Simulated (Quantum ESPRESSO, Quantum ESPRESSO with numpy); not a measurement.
# Band extrema and thermoelectric coefficients of MgHgSe2 (invented, CuAu-ordered zincblende type), part 6 of 7

Aim: where do the bands of MgHgSe2 (invented, CuAu-ordered zincblende type) have their extrema, how heavy are electrons and holes, and what Seebeck coefficient follows?

Quantum ESPRESSO 7.5; DFT PBE, scalar-relativistic, plane waves, GBRV ultrasoft pseudopotentials.

So far, gap on the ground-state mesh (eV): step 2 (a first look on a coarse mesh) 0.740; step 3 (relaxing the structure) 0.529. The relaxed cell has a = 4.361, c = 6.046 Å (conventional setting).

## Step 7: Effective masses

The curvature is taken from levels at small steps around each extremum, in 13 directions and at two step lengths.

The input, bands.in:

```
&CONTROL
  verbosity = 'high'
  calculation = 'bands'
  prefix      = 'x'
  outdir      = './tmp'
  pseudo_dir  = './pseudo'
/
&SYSTEM
  nbnd = 27
  ibrav       = 0
  nat         = 4
  ntyp        = 3
  ecutwfc     = 45.0
  ecutrho     = 270.0
  occupations = 'fixed'
/
&ELECTRONS
  diago_full_acc = .true.
  diago_thr_init = 1.0d-9
  conv_thr         = 1.0d-12
  mixing_beta      = 0.7
  electron_maxstep = 100
/
ATOMIC_SPECIES
 Mg     24.3050  Mg.upf
 Hg    200.5920  Hg.upf
 Se     78.9710  Se.upf
CELL_PARAMETERS angstrom
     4.360780812    0.000000000    0.000000000
     0.000000000    4.360780812    0.000000000
     0.000000000    0.000000000    6.046310794
ATOMIC_POSITIONS crystal
 Mg     0.000000000   0.000000000   0.000000000
 Hg     0.500000000   0.500000000   0.500000000
 Se     0.000000000   0.500000000   0.234718201
 Se     0.500000000   0.000000000   0.765281799
K_POINTS crystal
 212
   0.000000000  0.000000000  0.000000000 1
   0.005552319  0.000000000  0.000000000 1
   0.000000000  0.005552319  0.000000000 1
   0.000000000  0.000000000  0.007698402 1
   0.003926082  0.003926082  0.000000000 1
   0.003926082 -0.003926082  0.000000000 1
   0.003926082  0.000000000  0.005443592 1
   0.003926082  0.000000000 -0.005443592 1
      [... 204 more points cut here ...]
```

Command:

```console
$ OMP_NUM_THREADS=1 mpirun -n 4 pw.x -nk 4 -in bands.in > bands.out
```

Log:

```text
[banner, memory and clock lines left out]
Program PWSCF v.7.5

     Atomic positions and unit cell read from directory:
     ./tmp/x.save/

     Message from routine setup:
     using ibrav=0 with symmetry is DISCOURAGED, use correct ibrav instead

     G-vector sticks info

     bravais-lattice index     =            0
     lattice parameter (alat)  =       8.2407  a.u.
     unit-cell volume          =     775.9176 (a.u.)^3
     number of atoms/cell      =            4
     number of atomic types    =            3
     number of electrons       =        34.00
     number of Kohn-Sham states=           27
     kinetic-energy cutoff     =      45.0000  Ry
     charge density cutoff     =     270.0000  Ry
     Exchange-correlation= SLA  PW   PBE  PBE
                           (   1   4   3   4   0   0   0)

     celldm(1)=   8.240681  celldm(2)=   0.000000  celldm(3)=   0.000000
     celldm(4)=   0.000000  celldm(5)=   0.000000  celldm(6)=   0.000000

     crystal axes: (cart. coord. in units of alat)
               a(1) = (   1.000000   0.000000   0.000000 )
               a(2) = (   0.000000   1.000000   0.000000 )
               a(3) = (   0.000000   0.000000   1.386520 )

     reciprocal axes: (cart. coord. in units 2 pi/alat)
               b(1) = (  1.000000  0.000000  0.000000 )
               b(2) = (  0.000000  1.000000  0.000000 )
               b(3) = (  0.000000  0.000000  0.721230 )

     PseudoPot. # 1 for Mg read from file:
     ./pseudo/Mg.upf
     Pseudo is Ultrasoft, Zval = 10.0
     Using radial grid of  821 points,  7 beta functions with:
                l(1) =   0
                l(2) =   0
                l(3) =   0
                l(4) =   1
                l(5) =   1
                l(6) =   2
                l(7) =   2
     Q(r) pseudized with  8 coefficients,  rinner =    1.200   1.200   1.200
                                                       1.200   1.200

     PseudoPot. # 2 for Hg read from file:
     ./pseudo/Hg.upf
     Pseudo is Ultrasoft + core correction, Zval = 12.0
     Using radial grid of  985 points,  6 beta functions with:
                l(1) =   0
                l(2) =   0
                l(3) =   1
                l(4) =   1
                l(5) =   2
                l(6) =   2
     Q(r) pseudized with  8 coefficients,  rinner =    2.000   2.000   2.000
                                                       2.000   2.000

     PseudoPot. # 3 for Se read from file:
     ./pseudo/Se.upf
     Pseudo is Ultrasoft + core correction, Zval =  6.0
     Using radial grid of  877 points,  6 beta functions with:
                l(1) =   0
                l(2) =   0
                l(3) =   1
                l(4) =   1
                l(5) =   2
                l(6) =   2
     Q(r) pseudized with  8 coefficients,  rinner =    1.300   1.300   1.300
                                                       1.300   1.300

     atomic species   valence    mass     pseudopotential
     Mg               10.00    24.30500     Mg( 1.00)
     Hg               12.00   200.59200     Hg( 1.00)
     Se                6.00    78.97100     Se( 1.00)

      8 Sym. Ops. (no inversion) found

   Cartesian axes

     site n.     atom                  positions (alat units)
         1        Mg     tau(   1) = (   0.0000000   0.0000000   0.0000000  )
         2        Hg     tau(   2) = (   0.5000000   0.5000000   0.6932601  )
         3        Se     tau(   3) = (   0.0000000   0.5000000   0.3254415  )
         4        Se     tau(   4) = (   0.5000000   0.0000000   1.0610787  )

   Crystallographic axes

     site n.     atom                  positions (cryst. coord.)
         1        Mg     tau(   1) = (  0.0000000  0.0000000  0.0000000  )
         2        Hg     tau(   2) = (  0.5000000  0.5000000  0.5000000  )
         3        Se     tau(   3) = (  0.0000000  0.5000000  0.2347182  )
         4        Se     tau(   4) = (  0.5000000  0.0000000  0.7652818  )

     number of k points=   212
                       cart. coord. in units 2pi/alat
        k(    1) = (   0.0000000   0.0000000   0.0000000), wk =   0.0094340
        k(    2) = (   0.0055523   0.0000000   0.0000000), wk =   0.0094340
        k(    3) = (   0.0000000   0.0055523   0.0000000), wk =   0.0094340
        k(    4) = (   0.0000000   0.0000000   0.0055523), wk =   0.0094340
        k(    5) = (   0.0039261   0.0039261   0.0000000), wk =   0.0094340
        k(    6) = (   0.0039261  -0.0039261   0.0000000), wk =   0.0094340
        [...]

                       cryst. coord.
        k(    1) = (   0.0000000   0.0000000   0.0000000), wk =   0.0094340
        k(    2) = (   0.0055523   0.0000000   0.0000000), wk =   0.0094340
        k(    3) = (   0.0000000   0.0055523   0.0000000), wk =   0.0094340
        k(    4) = (   0.0000000   0.0000000   0.0076984), wk =   0.0094340
        k(    5) = (   0.0039261   0.0039261   0.0000000), wk =   0.0094340
        k(    6) = (   0.0039261  -0.0039261   0.0000000), wk =   0.0094340
        [...]

     Dense  grid:    58203 G-vectors     FFT dimensions: (  45,  45,  60)

     Smooth grid:    31653 G-vectors     FFT dimensions: (  36,  36,  50)

     Dynamical RAM for                 wfc:       1.63 MB

     Dynamical RAM for     wfc (w. buffer):       1.63 MB

     Dynamical RAM for           str. fact:       2.66 MB

     Dynamical RAM for           local pot:       0.00 MB

     Dynamical RAM for          nlocal pot:       4.41 MB

     Dynamical RAM for                qrad:       5.28 MB

     Dynamical RAM for          rho,v,vnew:       5.45 MB

     Dynamical RAM for           G-vectors:       3.57 MB

     Dynamical RAM for          h,s,v(r/c):       0.13 MB

     Dynamical RAM for          <psi|beta>:       0.03 MB

     Dynamical RAM for                 psi:       3.26 MB

     Dynamical RAM for                hpsi:       3.26 MB

     Dynamical RAM for                spsi:       3.26 MB

     Dynamical RAM for      wfcinit/wfcrot:       3.28 MB

     Dynamical RAM for           addusdens:      46.62 MB

     The potential is recalculated from file :
     ./tmp/x.save/charge-density

     Starting wfcs are   22 randomized atomic wfcs +    5 random wfcs

     Band Structure Calculation
     Davidson diagonalization with overlap

     Computing kpt #:     1  of    53 on this pool

     Computing kpt #:     2  of    53 on this pool

     Computing kpt #:     3  of    53 on this pool

     Computing kpt #:     4  of    53 on this pool

     Computing kpt #:     5  of    53 on this pool

     Computing kpt #:     6  of    53 on this pool

     Computing kpt #:     7  of    53 on this pool

     Computing kpt #:     8  of    53 on this pool

     Computing kpt #:     9  of    53 on this pool

     Computing kpt #:    10  of    53 on this pool

     Computing kpt #:    11  of    53 on this pool

     Computing kpt #:    12  of    53 on this pool

     Computing kpt #:    13  of    53 on this pool

     Computing kpt #:    14  of    53 on this pool

     Computing kpt #:    15  of    53 on this pool

     Computing kpt #:    16  of    53 on this pool

[...]
c_bands:  1 eigenvalues not converged

[...]
Computing kpt #:    46  of    53 on this pool

     Computing kpt #:    47  of    53 on this pool

     Computing kpt #:    48  of    53 on this pool

     Computing kpt #:    49  of    53 on this pool

     Computing kpt #:    50  of    53 on this pool

     Computing kpt #:    51  of    53 on this pool

     Computing kpt #:    52  of    53 on this pool

     Computing kpt #:    53  of    53 on this pool

     ethr =  1.00E-09,  avg # of iterations = 66.1

     End of band structure calculation

          k = 0.0000 0.0000 0.0000 (  3945 PWs)   bands (ev):

   -70.8963 -37.6728 -37.6620 -37.6620  -8.1456  -7.5144  -1.9316  -1.9316
    -1.7404  -1.6983  -1.4676   0.2230   2.4009   2.4009   3.9677   4.1546
     4.1546   4.6840   7.6515   7.9952  10.3824  10.3824  10.4071  13.1623
    14.1690  14.2260  14.2952

          k = 0.0056 0.0000 0.0000 (  3945 PWs)   bands (ev):

   -70.8963 -37.6728 -37.6620 -37.6620  -8.1455  -7.5144  -1.9316  -1.9316
    -1.7403  -1.6982  -1.4676   0.2230   2.4004   2.4010   3.9675   4.1507
     4.1545   4.6878   7.6520   7.9958  10.3818  10.3826  10.4076  13.1622
    14.1646  14.2263  14.2943

          k = 0.0000 0.0056 0.0000 (  3945 PWs)   bands (ev):

   -70.8963 -37.6728 -37.6620 -37.6620  -8.1455  -7.5144  -1.9316  -1.9316
    -1.7403  -1.6982  -1.4676   0.2230   2.4004   2.4010   3.9675   4.1507
     4.1545   4.6878   7.6520   7.9958  10.3818  10.3826  10.4076  13.1622
    14.1646  14.2263  14.2943

          k = 0.0000 0.0000 0.0056 (  3945 PWs)   bands (ev):

   -70.8963 -37.6728 -37.6620 -37.6620  -8.1455  -7.5145  -1.9316  -1.9316
    -1.7405  -1.6982  -1.4676   0.2233   2.4011   2.4011   3.9654   4.1543
     4.1543   4.6866   7.6517   7.9953  10.3828  10.3828  10.4060  13.1621
    14.1690  14.2262  14.2940

     [... levels at further points cut ...]
          k = 0.0321-0.5321-0.3927 (  3957 PWs)   bands (ev):

   -70.8963 -37.6727 -37.6625 -37.6620  -7.6961  -7.6799  -1.9143  -1.8033
    -1.5709  -1.4958  -1.4589  -0.4187   0.5684   3.0832   3.3507   3.6235
     3.7666   5.7503   7.7106  10.2586  10.3981  10.8402  11.0651  11.4987
    11.7984  13.9109  14.6424

     XML data file, pseudopotentials, collected wavefunctions
```

The job ended after 91 s (4 MPI ranks of Intel Xeon Platinum 8488C (Sapphire Rapids), shared host; peak memory 0.11 GiB).

This step gave:

```
gap                             : 0.5294 eV
least direct gap at the extrema : 0.5294 eV
```

Principal masses from central differences at 0.008 and 0.03 1/Å; none where several bands meet, where no mass tensor could be fitted or where the gap at the point is too small for a parabola; 0.04 and 0.08 1/Å away from Γ, extrapolated to zero step, since the plane-wave count jumps with k. Band extrema:

| band | point | k1 | k2 | k3 | valleys in the zone | degeneracy | E - E_VBM (eV) | direct gap there (eV) | m1 (m_e) | m2 (m_e) | m3 (m_e) | DOS mass of one valley (m_e) | conductivity mass (m_e) | non-parabolicity (1/eV) |
| --- | --- | --- | --- | --- | --- | --- | --- | --- | --- | --- | --- | --- | --- | --- |
| conduction | Γ | 0 | 0 | 0 | 1 | 1 | 0.5294 | 0.5294 | 0.0635 | 0.0635 | 0.0935 | 0.0722 | 0.0711 | 1.6 |
| conduction | R | 0 | -0.5 | 0.5 | 2 | 1 | 1.498 | 1.873 | 0.157 | 0.224 | 0.491 | 0.259 | 0.233 | - |
| valence | Γ | 0 | 0 | 0 | 1 | 2 | 0 | 0.5294 | - | - | - | - | - | - |
| valence | R | 0 | -0.5 | 0.5 | 2 | 1 | -0.3747 | 1.873 | 1.18 | 3.94 | 4 | 2.65 | 2.22 | - |

Cartesian directions of the cell. Directional masses, by row:

| band | point | branch from the edge | offset from the edge (eV) | m along 100 (m_e) | m along 010 (m_e) | m along 001 (m_e) | m along 110 (m_e) | m along 101 (m_e) | m along 011 (m_e) | m along 111 (m_e) |
| --- | --- | --- | --- | --- | --- | --- | --- | --- | --- | --- |
| conduction | Γ | 1 | 0 | 0.0635 | 0.0635 | 0.0935 | 0.0635 | 0.0756 | 0.0756 | 0.0711 |
| conduction | R | 1 | 0 | 0.157 | 0.491 | 0.224 | 0.238 | 0.185 | 0.308 | 0.233 |
| valence | Γ | 1 | 0 | 3.3 | 3.3 | 0.92 | 0.986 | 1.44 | 1.44 | 0.967 |
| valence | Γ | 2 | 0 | 0.0632 | 0.0632 | 0.92 | 0.0661 | 0.119 | 0.119 | 0.0961 |
| valence | R | 1 | 0 | 1.18 | 3.78 | 4.22 | 1.84 | 1.77 | 3.99 | 2.22 |
| valence | R | 2 | 0.0789 | 0.154 | 1.65 | 0.241 | 0.28 | 0.189 | 0.421 | 0.267 |

The band alignment (eV, zero at the valence-band maximum):

|  | energy (eV) |
| --- | --- |
| conduction Γ | 0.53 |
| conduction R | 1.50 |
| valence Γ | 0.00 |
| valence Γ | 0.00 |
| valence R | -0.38 |
| valence R | -0.45 |

The refined gap is 0.529 eV, within a few meV of the value on the ground-state mesh. Spin–orbit coupling is left out, and with these heavy atoms it can move the edges and change the masses.

## Step 8: Boltzmann transport at constant relaxation time

Boltzmann transport with one relaxation time: doping only moves the chemical potential, and τ drops out of the Seebeck and Hall coefficients.

This step: DFT PBE, scalar-relativistic, plane waves, GBRV ultrasoft pseudopotentials (Quantum ESPRESSO with numpy post-processing).

Numbers from this step:

| Property | Result |
| --- | --- |
| hole density-of-states mass at 300 K | 1.71 m_e, all valleys |
| electron density-of-states mass at 300 K | 0.0881 m_e, all valleys; rough where light |
| gap used | 0.5294 eV |

(Continued in part 7 of 7.)

[Launcher and loader lines and one remark on files are left out of these logs.]

[Logs are printed without paths, hosts, clocks, repeated set-up lines and the standing remarks that a program may print on its own settings, such as how far it seeks lower states.]

[Hosts, paths, dates, database ids (printed as entryN), source tags and the programs' standing remarks are cut or masked in the printed files.]
